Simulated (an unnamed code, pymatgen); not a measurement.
**Y3Zn: diffraction from a script**

Wanted: positions, intensities and indices of the lines of Y3Zn. A made-up structure: cell and coordinates come from a PBEsol relaxation of a made-up starting structure.

Library: pymatgen 2026.9.24; kinematic powder neutron diffraction, constant wavelength, bound coherent scattering lengths of natural elements, Lorentz factor 1/(sin² θ cos θ), nuclear scattering alone.

## Run 1: neutrons of λ = 2.0775 Å

POSCAR:

```
sample
1.0
    4.6828014700     0.0000000000     0.0000000000
    0.0000000000     4.6828014700     0.0000000000
    0.0000000000     0.0000000000     4.6828014700
Y Zn
3 1
Direct
0.50000000 0.50000000 0.00000000
0.50000000 0.00000000 0.50000000
0.00000000 0.50000000 0.50000000
0.00000000 0.00000000 0.00000000
```

run.py:

```python
from pymatgen.analysis.diffraction.neutron import NDCalculator
from pymatgen.core import Structure

s = Structure.from_file("POSCAR")
print(s.composition.formula, "|", len(s), "sites | density %.3f g/cm^3" % s.density)
calc = NDCalculator(wavelength=2.0775)
pat = calc.get_pattern(s, two_theta_range=(5, 90))
print("2theta      d       I   hkl x multiplicity")
for tt, d, i, hkls in zip(pat.x, pat.d_hkls, pat.y, pat.hkls):
    if i >= 2:
        print("%7.3f %7.4f %7.2f  " % (tt, d, i) + " ".join("(" + " ".join(map(str, h["hkl"])) + ")x%d" % h["multiplicity"] for h in hkls))
```

```console
$ python run.py
```

```text
Y3 Zn1 | 4 sites | density 5.371 g/cm^3
2theta      d       I   hkl x multiplicity
 45.189  2.7036  100.00  (1 1 1)x8
 52.673  2.3414   57.95  (2 0 0)x6
 77.718  1.6556   66.69  (2 2 0)x12
```

It took 1.5 s on 4 threads of Arm Neoverse V1, with other jobs on the host, peak memory 0.2 GiB.

3 lines are printed; the strongest is 111 at 45.19° (d = 2.704 Å).

**Reading.** The cell of run 1 is cubic, Pm-3m. In the true structure no condition holds for general hkl: the lattice is primitive. The space group sets no further condition on zones or rows. Absences alone leave P23, Pm-3, P432, P-43m and Pm-3m; intensities must choose among them. Among the listed lines only 111 breaks h+k+l=2n, so the primitive lattice rests on few lines. The listed lines don't settle it: they also obey conditions that the true group lacks (for one, hkl: h, k, l all odd or all even), since the lines that break them are weak, overlapped or out of range. Groups such as F23, Fm-3, F432, F-43m, Fm-3m, Pn-3, Pn-3m and Pa-3, each with conditions of its own, can't be excluded from this list. The lines of run 1 alone also index on a smaller cell.

[Logs are printed without paths, hosts, clocks, repeated set-up lines and the standing remarks that a program may print on its own settings, such as how far it seeks lower states.]

[A formula made up here can match a known compound.]
